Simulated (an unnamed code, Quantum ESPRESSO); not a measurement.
# honeycomb CdS, 1 layer: simulated STM images, part 2 of 3

What would a tunnelling microscope show on honeycomb CdS, 1 layer at either bias?

Quantum ESPRESSO 7.5; plane-wave DFT, PBE, GBRV ultrasoft pseudopotentials; geometry and cross-check by the unnamed code with PAW datasets.

So far. Step 4 (Electrostatic potential): The vacuum is flat to 0.1 meV/Å, so its level is well defined. Inside the slab the curve depends on the local part of the pseudopotentials; only the vacuum level has a meaning of its own.

## Step 5: Denser mesh at fixed density

An energy window needs more k-points and empty bands than the ground state, and tightly converged tails in the vacuum.

nscf.in reads:

```
&control
  prefix = 'nscf'
  outdir = './out'
  pseudo_dir = './pseudo'
  calculation = 'nscf'
/
&system
  ibrav = 0
  nat = 2
  ntyp = 2
  ecutwfc = 40
  ecutrho = 200
  occupations = 'smearing'
  smearing = 'gaussian'
  degauss = 0.01
  nbnd = 16
/
&electrons
  conv_thr = 1e-09
  mixing_beta = 0.4
  electron_maxstep = 120
  mixing_mode = 'local-TF'
  diago_full_acc = .true.
/
ATOMIC_SPECIES
  S   32.0600  s_pbe_v1.4.uspp.F.UPF
  Cd  112.4140  cd_pbe_v1.uspp.F.UPF
CELL_PARAMETERS angstrom
  4.25000000000932 0.00000000000000 0.00000000000000
  -2.12500000000466 3.68060796609193 0.00000000000000
  0.00000000000000 0.00000000000000 16.00000000000000
ATOMIC_POSITIONS crystal
  S   0.666666666667 0.333333333333 0.500000000000
  Cd  0.333333333333 0.666666666667 0.500000000000
K_POINTS automatic
  18 18 1 0 0 0
```

Launch:

```sh
$ cp -r out/scf.save out/nscf.save
$ cp out/scf.xml out/nscf.xml
$ OMP_NUM_THREADS=1 mpirun -n 2 pw.x -nk 1 -in nscf.in > nscf.out
```

Numbers of over 12 decimals in the logs are rounded to 6 here.

The log of the run:

```text
[banner, memory and clock lines left out]
Program PWSCF v.7.5 starts
[citation notice left out]

[...]
Message from routine setup:
[...]
bravais-lattice index     =            0
     lattice parameter (alat)  =       8.0313  a.u.
     unit-cell volume          =    1688.9822 (a.u.)^3
     number of atoms/cell      =            2
     number of atomic types    =            2
     number of electrons       =        18.00
     number of Kohn-Sham states=           16
     kinetic-energy cutoff     =      40.0000  Ry
     charge density cutoff     =     200.0000  Ry
     Exchange-correlation= SLA  PW   PBE  PBE
                           (   1   4   3   4   0   0   0)

[...]
PseudoPot. # 1 for S  read from file:
     ./pseudo/s_pbe_v1.4.uspp.F.UPF
     Pseudo is Ultrasoft + core correction, Zval =  6.0
     Generated by new atomic code, or converted to UPF format
     Using radial grid of  907 points,  6 beta functions with:
                l(1) =   0
                l(2) =   0
                l(3) =   1
                l(4) =   1
                l(5) =   2
                l(6) =   2
     Q(r) pseudized with  8 coefficients,  rinner =    1.300   1.300   1.300
                                                       1.300   1.300

     PseudoPot. # 2 for Cd read from file:
     ./pseudo/cd_pbe_v1.uspp.F.UPF
     Pseudo is Ultrasoft + core correction, Zval = 12.0
     Generated by new atomic code, or converted to UPF format
     Using radial grid of  889 points,  6 beta functions with:
                l(1) =   0
                l(2) =   0
                l(3) =   1
                l(4) =   1
                l(5) =   2
                l(6) =   2
     Q(r) pseudized with  6 coefficients,  rinner =    1.000   1.000   1.000
                                                       1.000   1.000

     atomic species   valence    mass     pseudopotential
     S                 6.00    32.06000     S ( 1.00)
     Cd               12.00   112.41400     Cd( 1.00)

     12 Sym. Ops. (no inversion) found

[...]
number of k points=    37  Gaussian smearing, width (Ry)=  0.0100
[...]
Dense  grid:    80621 G-vectors     FFT dimensions: (  40,  40, 144)

     Smooth grid:    57577 G-vectors     FFT dimensions: (  36,  36, 125)

     Check: negative core charge=   -0.000001

     The potential is recalculated from file :
     ./out/nscf.save/charge-density

     negative rho (up, down):  2.268E-02 0.000E+00
     Starting wfcs are   13 randomized atomic wfcs +    3 random wfcs

     Band Structure Calculation
     Davidson diagonalization with overlap
     c_bands:  1 eigenvalues not converged
     c_bands:  1 eigenvalues not converged

     ethr =  5.56E-12,  avg # of iterations = 81.0

     End of band structure calculation

          k = 0.0000 0.0000 0.0000 (  7147 PWs)   bands (ev):

   -15.2341 -11.2200 -11.2200 -10.6979 -10.6979 -10.4845  -4.7752  -3.5628
    -3.5628  -1.9613   1.5358   1.5588   2.5101   3.1309   3.3605   3.3605

          k = 0.0000 0.0642 0.0000 (  7176 PWs)   bands (ev):

   -15.2240 -11.2160 -11.2117 -10.7014 -10.6984 -10.4812  -4.7506  -3.7987
    -3.6112  -1.7421   1.5454   1.5949   2.5437   3.1304   3.2957   3.4515

[...]
the Fermi energy is    -2.6935 ev
     (compare with:    -2.7283 eV, computed in scf)

[...]
```

Read from the output:

| Property | Result |
| --- | --- |
| Fermi energy | -2.693 eV |

## Step 6: Image for the window -1 to 0 eV

plot_num = 10 sums |ψ|² between emin and emax. In the Tersoff-Hamann picture the current is taken as proportional to this sum, best at low bias; filled states show at negative sample bias.

ildos0.in reads:

```
&inputpp
  prefix = 'nscf'
  outdir = './out'
  filplot = 'ildos0.dat'
  plot_num = 10
  emin = -3.6935
  emax = -2.6935
/
```

Launch:

```sh
$ OMP_NUM_THREADS=1 mpirun -n 2 pp.x -in ildos0.in > ildos0.out
```

The log of the run:

```text
[banner, memory and clock lines left out]
Program POST-PROC v.7.5 starts

          URL

     ./out/nscf.save/

     IMPORTANT: XC functional enforced from input :
     Exchange-correlation= PBE
                           (   1   4   3   4   0   0   0)
     Any further DFT definition will be discarded
     Please, verify this is what you really want

     Check: negative core charge=   -0.000001

     negative rho (up, down):  2.268E-02 0.000E+00

     Calling punch_plot, plot_num =  10
     Writing data to file  ildos0.dat
     Message from routine chdens:
     namelist plot not found or invalid, exiting
```

This step gave:

```
decay constant κ of the states from -1 to 0 eV (the density falls as exp(−2κz)) : 1.488 Å⁻¹
```

Window -1 to 0 eV. Planar mean of the window's density against height over the top atom:

| height over the top atom (Å) | planar mean of the window's density (e/Å³) |
| --- | --- |
| 1.50 | 6.4e-4 |
| 1.70 | 3.8e-4 |
| 1.90 | 2.2e-4 |
| 2.10 | 1.2e-4 |
| 2.30 | 7.1e-5 |
| 2.50 | 4.0e-5 |
| 2.70 | 2.2e-5 |
| 2.90 | 1.2e-5 |
| 3.10 | 6.9e-6 |
| 3.30 | 3.8e-6 |
| 3.50 | 2.1e-6 |
| 3.70 | 1.1e-6 |
| 3.90 | 6.0e-7 |
| 4.10 | 3.4e-7 |
| 4.30 | 2.0e-7 |
| 4.50 | 1.3e-7 |
| 4.70 | 7.2e-8 |
| 4.90 | 2.4e-8 |

Density over a1 and a2. Window -1 to 0 eV about the Fermi level; constant height, 2.5 Å over the top atom.

Ten even steps from '0' (0.01 × 1e-4 e/Å³) to '9' (1.57 × 1e-4 e/Å³), each cell a mean:
```
000000001112222222111100000000
000000000111111111110000000000
000000000000111000000000000000
000000000000000000000000000000
000000000000000000000000001100
110000000000000000000111111111
111000000000000000111122222222
211100000000000011122233333322
221100000000000112233444444433
221100000000011223445555555443
321100000000112334556677666543
221100000001123455677888776543
221100000011234567889998876543
211000000112345678999998876543
110000001122345788999998765432
100000001123456789999987654322
000000011223456788998876543221
000000011233456778877665432110
000000011233455667666544321100
000000011223445555554432211000
000000011223344444433221110000
000000011122233333222111000000
```
Columns: a1 from 0 to 0.975; rows upwards: a2 from 0 to 0.975.

Density of the states in the window in the ca plane at fractional y = 0.333, with atoms of S within 0.2 Å of it.

Values in units of 1e-2 Å⁻³, 6 rows by 16 columns, each cell a mean:
```
0.0 0.0 0.0 0.0 0.0 0.0 0.1 0.6 0.7 0.2 0.0 0.0 0.0 0.0 0.0 0.0
0.0 0.0 0.0 0.0 0.0 0.0 0.3 2.0 2.0 0.6 0.0 0.0 0.0 0.0 0.0 0.0
0.0 0.0 0.0 0.0 0.0 0.0 0.3 1.7 1.7 0.5 0.0 0.0 0.0 0.0 0.0 0.0
0.0 0.0 0.0 0.0 0.0 0.0 0.1 0.3 0.3 0.1 0.0 0.0 0.0 0.0 0.0 0.0
0.0 0.0 0.0 0.0 0.0 0.0 0.0 0.0 0.0 0.0 0.0 0.0 0.0 0.0 0.0 0.0
0.0 0.0 0.0 0.0 0.0 0.0 0.0 0.1 0.1 0.0 0.0 0.0 0.0 0.0 0.0 0.0
```
Columns run along c (16.0 Å), rows up along a (4.3 Å). Atoms in or near the plane, at fractional coordinates: S at (0.50, 0.67).

Shared out to the nearest atoms, the density of the states in the window has 86 % on S; its largest share on one atom is 86 % (S1), so it takes 1 of the 2 atoms to pass 80 %.

## Step 7: States from 0 to 1 eV

ildos1.in reads:

```
&inputpp
  prefix = 'nscf'
  outdir = './out'
  filplot = 'ildos1.dat'
  plot_num = 10
  emin = -2.6935
  emax = -1.6935
/
```

Launch:

```sh
$ OMP_NUM_THREADS=1 mpirun -n 2 pp.x -in ildos1.in > ildos1.out
```

This step gave:

```
corrugation, 0 to 1 eV, current set at 3.5 Å                                   : 0.3392 Å
decay constant κ of the states from 0 to 1 eV (the density falls as exp(−2κz)) : 0.8899 Å⁻¹
```

Window 0 to 1 eV. The planar mean of the window's density by height over the top atom:

| height over the top atom (Å) | planar mean of the window's density (e/Å³) |
| --- | --- |
| 1.50 | 2.9e-4 |
| 1.70 | 2.2e-4 |
| 1.90 | 1.6e-4 |
| 2.10 | 1.2e-4 |
| 2.30 | 8.4e-5 |
| 2.50 | 6.0e-5 |
| 2.70 | 4.3e-5 |
| 2.90 | 3.1e-5 |
| 3.10 | 2.2e-5 |
| 3.30 | 1.5e-5 |
| 3.50 | 1.1e-5 |
| 3.70 | 7.3e-6 |
| 3.90 | 5.0e-6 |
| 4.10 | 3.5e-6 |
| 4.30 | 2.4e-6 |
| 4.50 | 1.6e-6 |
| 4.70 | 1.1e-6 |
| 4.90 | 7.7e-7 |

Density over a1 and a2. Window 0 to 1 eV about the Fermi level; constant height, 2.5 Å over the top atom.

Ten even steps from '0' (0.21 × 1e-4 e/Å³) to '9' (1.19 × 1e-4 e/Å³), each cell a mean:
```
333333344444444444444443333333
333334445555555555554444333333
333444556666777666555444333333
334455667778888776655443333333
334556678889988877655443333333
344566788999998876654433322233
345567899999998776544332222223
345677899999988765443222222223
445678899999887654332211111223
445678899988766543221111111223
445677888877654432211000011223
445667777766543321100000011123
445566666654432211000000001123
445556655544322110000000011223
344555554433211000000000011223
344444443322111000000000111223
334444333222111000000001112223
333333332221111000000111122233
333333332222111111111111222233
333333322222221111112222222333
333333333322222222222223333333
333333333333333333333333333333
```
Columns: a1 from 0 to 0.975; rows upwards: a2 from 0 to 0.975.

Density over a1 and a2. Window 0 to 1 eV about the Fermi level; constant height, 3.5 Å over the top atom.

Ten even steps from '0' (0.78 × 1e-5 e/Å³) to '9' (1.45 × 1e-5 e/Å³), each cell a mean:
```
323333344444444444444443333323
233334455555555555555443333233
333345555666666666555543333223
333455566778888766555543333333
334555677899998876555443332233
344556789999999876554433322333
445567899999998765544322222323
445667999999998665443222112223
445678999999987554432221122223
445678999998765444321111111233
445677888877654443211110111234
445666777665544321110000011134
445556666554443211100000111233
444555555444332110000000111233
444555554433211100000000111223
344455444322221100000000122223
333333333222111000000000122222
333333333221111111101111112333
333333322222211111111122222233
333333222222221111211222322233
223223333222333333333222333323
333233333334444444444333333233
```
Columns: a1 from 0 to 0.975; rows upwards: a2 from 0 to 0.975.

Tip height over the top atom over a1 and a2. Window 0 to 1 eV about the Fermi level; constant current, set by the mean density at 3.5 Å.

Ten even steps from '_' (3.29 Å) to '@' (3.62 Å), each cell a mean:
```
++++++++++++++******####################******++++++++++==++
++++++++++****##############%%############******++++++++++++
++++++****####%%%%%%%%%%%%%%%%%%%%%%%%%%####**++++++++++++++
++++****##%%%%%%%%%%%%%%@@@@%%%%%%%%%%%%####**++++++++++++++
++****##%%%%%%%%@@@@@@@@@@@@@@@@%%%%%%%%##****++++++++++++++
****####%%%%%%@@@@@@@@@@@@@@@@@@%%%%%%####**++++++++==++++++
**####%%%%%%@@@@@@@@@@@@@@@@@@%%%%%%####**++++++========++++
**####%%%%%%@@@@@@@@@@@@@@@@%%%%%%####****++============++++
**####%%%%@@@@@@@@@@@@@@@@@@%%%%####**++++==----------==++**
**####%%%%@@@@@@@@@@@@@@%%%%%%####**++==----::--::::--==++**
**####%%%%%%@@@@@@@@%%%%%%####****++==--::..::::..::--==++**
**####%%%%%%%%@@%%%%%%%%####****++==--::..........::--==++**
**####%%%%%%%%%%%%%%####****++==--::....________..::--==++**
**######%%%%%%%%######****++==--::....________....::--==++**
****##############****++====--::..____________....::--==++++
********####******++++==----::....__________....::::--====++
++++********++++++++====----::....____..__....::----====++++
++++++++++++++++++======----::..............::----====++++++
++++++++++++++++========--------::::::::--------======++++++
++++++++++++++++++================================++++++++++
++==++++++++++++++++++++++++++++++++++++++++++++++++++++++++
++++++++++++++++++++**********************++++++++++++++++++
```
Columns: a1 from 0 to 0.975; rows upwards: a2 from 0 to 0.975.

## Step 8: States from -0.3 to 0 eV

ildos2.in reads:

```
&inputpp
  prefix = 'nscf'
  outdir = './out'
  filplot = 'ildos2.dat'
  plot_num = 10
  emin = -2.9935
  emax = -2.6935
/
```

Launch:

```sh
$ OMP_NUM_THREADS=1 mpirun -n 2 pp.x -in ildos2.in > ildos2.out
```

Window -0.3 to 0 eV. The planar mean of the window's density stays at 0 e/Å³ for height over the top atom from 1.5 to 4.9 Å.

The density is 0 e/Å³ all over the map of a1 and a2.

## Step 9: States from 0 to 2.2 eV

ildos3.in reads:

```
&inputpp
  prefix = 'nscf'
  outdir = './out'
  filplot = 'ildos3.dat'
  plot_num = 10
  emin = -2.6935
  emax = -0.4935
/
```

Launch:

```sh
$ OMP_NUM_THREADS=1 mpirun -n 2 pp.x -in ildos3.in > ildos3.out
```

This step gave:

```
corrugation, 0 to 2.2 eV, current set at 3.5 Å                                   : 0.2899 Å
decay constant κ of the states from 0 to 2.2 eV (the density falls as exp(−2κz)) : 0.7988 Å⁻¹
```

Window 0 to 2.2 eV. Planar mean of the window's density against height over the top atom:

| height over the top atom (Å) | planar mean of the window's density (e/Å³) |
| --- | --- |
| 1.50 | 0.00216 |
| 1.70 | 0.00166 |
| 1.90 | 0.00127 |
| 2.10 | 9.6e-4 |
| 2.30 | 7.3e-4 |
| 2.50 | 5.5e-4 |
| 2.70 | 4.1e-4 |
| 2.90 | 3.0e-4 |
| 3.10 | 2.2e-4 |
| 3.30 | 1.6e-4 |
| 3.50 | 1.1e-4 |
| 3.70 | 8.2e-5 |
| 3.90 | 5.9e-5 |
| 4.10 | 4.2e-5 |
| 4.30 | 3.0e-5 |
| 4.50 | 2.1e-5 |
| 4.70 | 1.5e-5 |
| 4.90 | 1.1e-5 |

Tip height over the top atom over a1 and a2. Window 0 to 2.2 eV about the Fermi level; constant current, set by the mean density at 3.5 Å.

Ten even steps from '0' (3.34 Å) to '9' (3.62 Å), each cell a mean:
```
334444556666677766666554444333
344445667777777777776655444433
444556777888888888777655444334
445667788888888888777655444344
456677888999999888877654444444
556778899999999988776554443444
567788899999999888766544333344
667888999999998887665433333345
667888999999988776654322323345
677888999999887766543222222345
677888899888877655432111122445
677888888887766543211111122445
667788888777655432100000112445
667777777766543221000000122345
566777766654432110000001122345
556666655443321110000001122344
445555444433222111001112223344
444444444333221111111122333344
444444443333222222222223333444
434433443333333333333333334334
333334444444445555544444444333
333444444555566666555544444433
```
Columns: a1 from 0 to 0.975; rows upwards: a2 from 0 to 0.975.

## Step 10: The same in the unnamed code

As a check, the same structure is run in the unnamed code.

Level of this step: plane-wave DFT, PBE, unnamed-code PAW (unnamed code).

input.yaml reads:

```yaml
crystal:
  lattice:
    - [4.25, 0.0, 0.0]
    - [-2.125, 3.6806079661, 0.0]
    - [0.0, 0.0, 16.0]
  atoms:
    - { symbol: S, position: [0.6666666667, 0.3333333333, 0.5] }
    - { symbol: Cd, position: [0.3333333333, 0.6666666667, 0.5] }
kpoints:
  mp_grid: { grid: [18, 18, 1] }
hamiltonian:
  xc: pbe
scf:
  occupations: { method: fermi_dirac, width: 0.05 }
  convergence: { dr2_threshold: 1.0e-08 }
output:
  band_densities:
    - { e_range: [-1.0, 0.0] }
    - { e_range: [0.0, 1.0] }
    - { e_range: [-0.3, 0.0] }
    - { e_range: [0.0, 2.2] }
  write_potential: true
  write_density: true
  volumetric_format: npy
```

Launch:

```sh
$ dft run input.yaml --threads 2 --pin off --max-ram 4096MiB --backend cpu --events-out ev --progress --plain --runs-dir out
```

The log of the run:

```text
[...]
Crystal: 2 atoms, lattice volume = 250.281 Å³
Basis set: ecut = 420 eV, 4859 PW (Γ)
Bands: 17, of which v1, the nominal top of the filled ones, is band 13 counted from 1 (12 counted from 0)
Symmetry: 12 space group operations
[...]
k-points: 37 of 324 (time reversal used)
[...]
SCF iter   1: F=—  HF=-9157.330877 eV  |F-HF|=—  |Δ(HF+E_count)|=         —  Δρ=8.91e-4  dr2=2.33e-3  ethr=1.77e-3  ⟨swp⟩=7.3  Hψ=3856  notcnv=0
[...]
SCF iter   7: F=-9157.332115 eV  HF=-9157.332115 eV  |F-HF|=3.17e-10  |Δ(HF+E_count)|=   1.69e-9  Δρ=3.39e-7  dr2=2.32e-10  ethr=3.85e-11  ⟨swp⟩=3.7  Hψ=1657  notcnv=0
SCF 1 converged in 7 iterations: F = -9157.332115 eV  dr2 = 2.32e-10
[...]
WARN: The output density's exchange-correlation potential varies sharply where the density is thin. Do not read a vacuum level from v_tot or v_xc, or from such a field of the output density. On a cell that repeats whose density bears no net charge and no dipole along the vacuum's axis use v_es (v_loc + v_h of the components); under efield.dipole_correction with no amplitude use v_es + v_field, which holds any externa [...]
SCF converged after 7 iterations
Free energy (F): -9157.332115 eV
[...]
Internal energy: -9157.332115 eV  (E = F + TS)
E sigma→0 (E₀):  -9157.332115 eV
Fermi energy:    -2.458410 eV
[...]
--- Band table (eV; the first three rows and the last of 37) ---
  k-point 0: bands = [... 9 lower, -10.2433, -4.5118, -3.3276, -3.3276, -1.6937, 1.8451, 1.9997, 3.0690]
  k-point 1: bands = [... 9 lower, -10.2402, -4.4875, -3.5594, -3.3751, -1.4777, 1.8522, 2.0363, 3.1012]
  k-point 2: bands = [... 9 lower, -10.2310, -4.4163, -4.0564, -3.5077, -1.0317, 1.8670, 2.1419, 3.1786]
  k-point 36: bands = [... 9 lower, -9.9016, -6.7490, -5.7461, -3.4219, 1.4369, 2.0390, 4.0172, 4.4758]
--- Band densities, each state counted as filled ---
  window                                       electrons  max residual (eV)  cut levels
  e_range: [-1, 0]                              0.135802             2.8e-6           0
  e_range: [0, 1]                               0.043210             2.1e-4           0
  e_range: [-0.3, 0]                            0.000000                  -           0
  e_range: [0, 2.2]                             0.339506             2.5e-4           0
```

Wall time 8.9 s (2 threads); peak memory 0.51 GiB; 17 s of CPU time.

Read from the output:

```
free energy                                                                      : -9157.3321 eV
Fermi energy                                                                     : -2.458 eV
gap by band count                                                                : 1.634 eV
decay constant κ of the states from -1 to 0 eV (the density falls as exp(−2κz))  : 1.523 Å⁻¹
apparent barrier height (κ/0.512)², -1 to 0 eV                                   : 8.832 eV
corrugation, 0 to 1 eV, current set at 3.5 Å                                     : 0.3436 Å
decay constant κ of the states from 0 to 1 eV (the density falls as exp(−2κz))   : 0.9502 Å⁻¹
apparent barrier height (κ/0.512)², 0 to 1 eV                                    : 3.440 eV
corrugation, 0 to 2.2 eV, current set at 3.5 Å                                   : 0.3026 Å
decay constant κ of the states from 0 to 2.2 eV (the density falls as exp(−2κz)) : 0.8645 Å⁻¹
apparent barrier height (κ/0.512)², 0 to 2.2 eV                                  : 2.848 eV
```

Tip height over the top atom over a1 and a2. Window 0 to 1 eV about the Fermi level; constant current, set by the mean density at 3.5 Å.

Ten even steps from '0' (3.30 Å) to '9' (3.64 Å), each cell a mean:
```
445555566666677776666665555544
455556667777777777776665555544
555566777888888888777665555444
555667788889999888877665554445
556677889999999988877665544445
566778899999999988776655444445
567788999999999887766554444445
567788999999999887665444333445
667889999999998776554433333445
667889999999887765543322223345
667888999988877654432211223345
667788888887765543221111123345
667778888776655432110000123345
666777777766544321000000123345
566677666655433210000001123445
566666665544332110000011223445
555555555443322111001112233445
555555554443322211112223334445
555555444443333222223333344445
455444444444444333344444444444
444444445555555555555554444444
444455555555555555555555555444
```
Columns: a1 from 0 to 0.967; rows upwards: a2 from 0 to 0.967.

Tip height over the top atom over a1 and a2. Window 0 to 2.2 eV about the Fermi level; constant current, set by the mean density at 3.5 Å.

Ten even steps from '0' (3.34 Å) to '9' (3.64 Å), each cell a mean:
```
333444455566666666665554443333
334445566677777777666555443333
344455667788888887766655443333
445566778888998888776654443333
455667788999999888776554433334
456678899999999988766544333334
556778999999999887765443333344
566788999999998877654433333344
567788999999988776544332223344
567788999999887665433222222345
567788899988876654322111122345
567788888877665443211001122345
566777777776654332110000112345
566677776665543221000000122344
556666665554432210000000122344
455555555443322110000001123344
444554444433221110000111223344
444444443333222111111122233334
444443333333322222222223333333
333333333333333333333333333333
333333344444444444444444433333
333334444455555555555544443333
```
Columns: a1 from 0 to 0.967; rows upwards: a2 from 0 to 0.967.

(Part 2 of 3 ends here.)

[Logs are printed without paths, hosts, clocks, repeated set-up lines and the standing remarks that a program may print on its own settings, such as how far it seeks lower states.]

[Hosts, paths, dates, database ids (printed as entryN), source tags and the programs' standing remarks are cut or masked in the printed files.]

[Maps of the electrostatic potential energy from the unnamed code leave out the sawtooth potential of an applied field or a dipole correction, so their vacuum need not be flat; planar profiles and work functions include it.]
